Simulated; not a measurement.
# Pd(111) / 4 layers Ru(0001) / Pd(111): conductance against the set of pseudopotentials, part 2 of 2

A convergence study of Pd(111) / 4 layers Ru(0001) / Pd(111) over the set of pseudopotentials.

unnamed code; plane-wave DFT, PBE, JTH PAW files; ballistic transport by layer matching (Landauer), zero bias (the session's first sound run).

So far, transmission per spin nearest the Fermi level: step 2 (rung 1, PBE JTH) 0.531; step 3 (PBE norm-conserving, cutoff 1142.88 eV) 0.527. Also lead conductance per cell (G₀): step 2 1.32; step 3 1.33.

## Step 4: Rung 3, cutoff 1142.88 eV

This rung of a ladder sets the set of pseudopotentials to nc-standard, with a cutoff of 1142.88 eV.

This step: plane-wave DFT, PBE, norm-conserving files (standard); ballistic transport by layer matching (Landauer), zero bias.

Input file input.yaml:

```yaml
crystal:
  lattice:
    - [2.7505039575, 0.0, 0.0]
    - [-1.3752519787, 2.3820063004, 0.0]
    - [0.0, 0.0, 30.7454579997]
  atoms:
    - { symbol: Pd, position: [0.0, 0.0, 0.036522095] }
    - { symbol: Pd, position: [0.3333333333, 0.6666666667, 0.1095662851] }
    - { symbol: Pd, position: [0.6666666667, 0.3333333333, 0.1826104751] }
    - { symbol: Pd, position: [0.0, 0.0, 0.2556546652] }
    - { symbol: Ru, position: [0.3333333333, 0.6666666667, 0.3258715226] }
    - { symbol: Ru, position: [0.6666666667, 0.3333333333, 0.3932610475] }
    - { symbol: Ru, position: [0.3333333333, 0.6666666667, 0.4606505724] }
    - { symbol: Ru, position: [0.6666666667, 0.3333333333, 0.5280400973] }
    - { symbol: Pd, position: [0.0, 0.0, 0.5982569548] }
    - { symbol: Pd, position: [0.3333333333, 0.6666666667, 0.6713011448] }
    - { symbol: Pd, position: [0.6666666667, 0.3333333333, 0.7443453348] }
    - { symbol: Pd, position: [0.0, 0.0, 0.8173895249] }
    - { symbol: Pd, position: [0.3333333333, 0.6666666667, 0.8904337149] }
    - { symbol: Pd, position: [0.6666666667, 0.3333333333, 0.963477905] }
kpoints:
  mp_grid: { grid: [13, 13, 1] }
hamiltonian:
  xc: pbe
  pseudopotentials: { kind: nc, accuracy: standard }
scf:
  occupations: { method: fermi_dirac, width: 0.1 }
output:
  transmission:
    leads: [[0, 1]]
    kmesh: [20, 20]
    e_range: [-0.27, 0.27]
    de: 0.036
```

Launch:

```sh
$ dft run input.yaml --threads 4 --pin off --max-ram 8192MiB --backend cpu --events-out ev --progress --plain --runs-dir out
```

Numbers of over 12 decimals in the logs are rounded to 6 here.

What it wrote:

```text
[...]
Crystal: 14 atoms, lattice volume = 201.436 Å³
Basis set: ecut = 1142.878222 eV, 17683 PW (Γ)
Bands: 147, of which v1, the nominal top of the filled ones, is band 122 counted from 1 (121 counted from 0)
Symmetry: 12 space group operations
[...]
k-points: 21 of 169
[...]
--- Transmission ---
  basis      : 163 plane waves across, 80 finite elements along
  points     : 44, standing for a mesh of 20 x 20
[...]
filled         : 45.7 meV over the level at which it is neutral
    channels       : 1.292500e0 a spin
[...]
slowest decay  : 0.1746 /Å at (0.3500, 0.3000)
  junction   : crystal 0 to crystal 0, -2.25 to 26.25 Å
    transmission   : 5.330986e-1 a spin
[...]
resistance     : 9.3356e-4 Ω µm² beyond half of each lead's own
[key lines of the parts left out:]
SCF converged after 23 iterations
Free energy (F): -47870.572220 eV
Fermi energy:    20.976513 eV
```

Run time: 5.8 min. Hardware: 4 threads of Intel Xeon Platinum 8488C (Sapphire Rapids), shared host; peak memory 3 GiB.

This step gave:

| Quantity | Value |
| --- | --- |
| free energy | -47870.5722 eV |
| energy at zero smearing | -47870.2300 eV |
| estimated errors of the lead's conductance | 0, 5, 15.3 % (band edges, k-mesh, distance from neutral) |
| lead conductance per cell | 1.325 G₀ |
| junction conductance per cell | 0.5380 G₀ |
| estimated errors of the junction's conductance | 0.4, 0, 11.5, 59.4, 5 % (energy step, band edges, k-mesh, leads' steps, distance from neutral) |
| area resistance that the stack adds (contact term taken off, spin by spin) | 0.9336 fΩ m² |

Per spin. The transmission, zone mean by energy, zero at the Fermi level:

```tsv
energy (eV)	transmission, zone mean
-0.270	0.783
-0.234	0.759
-0.198	0.772
-0.162	0.712
-0.126	0.699
-0.090	0.615
-0.054	0.544
-0.018	0.528
0.018	0.533
0.054	0.511
0.090	0.526
0.126	0.502
0.162	0.478
0.198	0.395
0.234	0.348
0.270	0.286
```

The conductance of the junction is 6.4e14 S/m², 0.077 % over the 6.4e14 S/m² of the last finished run, within the error estimates, leads' steps apart, of 12 and 12 %. The estimate from the leads' steps, 59 %, is larger still.

## Step 5: Rung 4, cutoff 660 eV

This rung of a ladder sets the set of pseudopotentials to dft, with a cutoff of 660 eV.

This step: plane-wave DFT, PBE, PAW files; ballistic transport by layer matching (Landauer), zero bias.

input.yaml, as its differences from that of step 4:

```diff
@@ -24,3 +24,3 @@
   xc: pbe
-  pseudopotentials: { kind: nc, accuracy: standard }
+  pseudopotentials: { kind: paw, source: dft }
 scf:
```

What it wrote:

```text
[...]
Crystal: 14 atoms, lattice volume = 201.436 Å³
Basis set: ecut = 660 eV, 7713 PW (Γ)
Bands: 147, of which v1, the nominal top of the filled ones, is band 122 counted from 1 (121 counted from 0)
Symmetry: 12 space group operations
[...]
k-points: 21 of 169
[...]
--- Transmission ---
  basis      : 85 plane waves across, 69 finite elements along
  points     : 44, standing for a mesh of 20 x 20
[...]
filled         : 45.7 meV over the level at which it is neutral
    channels       : 1.292500e0 a spin
[...]
slowest decay  : 0.1746 /Å at (0.3500, 0.3000)
  junction   : crystal 0 to crystal 0, -2.25 to 26.25 Å
    transmission   : 5.334922e-1 a spin
[...]
resistance     : 9.3335e-4 Ω µm² beyond half of each lead's own
[key lines of the parts left out:]
SCF converged after 11 iterations
Free energy (F): -93260.762128 eV
Fermi energy:    20.419586 eV
```

The job ended after 2.6 min (4 threads; peak memory 2 GiB; 6.8 min of CPU time).

Numbers from this step:

```
free energy                                                                : -93260.7621 eV
energy at zero smearing                                                    : -93260.4204 eV
Fermi energy                                                               : 20.42 eV
estimated errors of the lead's conductance                                 : 0, 5, 15.2 % (band edges, k-mesh, distance from neutral)
lead conductance per cell                                                  : 1.326 G₀
junction conductance per cell                                              : 0.5382 G₀
estimated errors of the junction's conductance                             : 0.1, 0, 11.5, 8.5, 4.9 % (energy step, band edges, k-mesh, leads' steps, distance from neutral)
area resistance that the stack adds (contact term taken off, spin by spin) : 0.9334 fΩ m²
```

Per spin. Transmission, zone mean against energy, zero at the Fermi level:

```tsv
energy (eV)	transmission, zone mean
-0.270	0.778
-0.234	0.760
-0.198	0.773
-0.162	0.712
-0.126	0.700
-0.090	0.615
-0.054	0.544
-0.018	0.528
0.018	0.533
0.054	0.512
0.090	0.526
0.126	0.503
0.162	0.481
0.198	0.398
0.234	0.349
0.270	0.286
```

The conductance of the junction is 6.4e14 S/m², 0.033 % over the 6.4e14 S/m² of the last finished run, within the error estimates, leads' steps apart, of 12 and 12 %.

## Step 6: The ladder

Times are for 4 threads of Intel Xeon Platinum 8488C (Sapphire Rapids), shared host. The series side by side:

```tsv
no.	rung	conductance of the junction (S/m²)	area resistance that the stack adds (contact term taken off, spin by spin) (fΩ m²)	time	memory (GiB)
1	jth	6.40e14	0.9212	19 min	6.1
2	nc-default	6.36e14	0.9356	6.1 min	3.1
3	nc-standard	6.36e14	0.9336	5.8 min	3.0
4	dft	6.36e14	0.9334	2.6 min	2.0
```

The runs together. The transmission, zone mean by energy, zero at the Fermi level:

```tsv
energy (eV)	jth	nc-default	nc-standard	dft
-0.270	0.797	0.785	0.783	0.778
-0.234	0.766	0.760	0.759	0.760
-0.198	0.780	0.772	0.772	0.773
-0.162	0.718	0.712	0.712	0.712
-0.126	0.706	0.700	0.699	0.700
-0.090	0.636	0.615	0.615	0.615
-0.054	0.546	0.545	0.544	0.544
-0.018	0.531	0.527	0.528	0.528
0.018	0.538	0.533	0.533	0.533
0.054	0.521	0.511	0.511	0.512
0.090	0.525	0.525	0.526	0.526
0.126	0.504	0.503	0.502	0.503
0.162	0.488	0.479	0.478	0.481
0.198	0.401	0.396	0.395	0.398
0.234	0.347	0.349	0.348	0.349
0.270	0.288	0.286	0.286	0.286
```

## Step 7: Outcome

```json
{
  "conductance, set of pseudopotentials jth": "0.6403×10¹⁵ S/m²",
  "conductance, set of pseudopotentials nc-default": "0.6358×10¹⁵ S/m²",
  "conductance, set of pseudopotentials nc-standard": "0.6363×10¹⁵ S/m²",
  "conductance, set of pseudopotentials dft": "0.6365×10¹⁵ S/m²"
}
```

What this shows: Over the ladder the conductance spans 0.72 %. The choices span 0.72 % in the conductance and a factor of 7.4 in time; none of them is the reference. The program's error estimate for the conductance, leads' steps apart, is near 12 %. The program's estimate of the error from the leads' steps alone runs to 59 %, although the steps are small; only longer leads would test it. Ru(0001) is stretched by 1.7 % in plane to fit Pd(111), at its own atomic volume.

[Logs are printed without paths, hosts, clocks, repeated set-up lines and the standing remarks that a program may print on its own settings, such as how far it seeks lower states.]

[Hosts, paths, dates, database ids (printed as entryN), source tags and the programs' standing remarks are cut or masked in the printed files.]
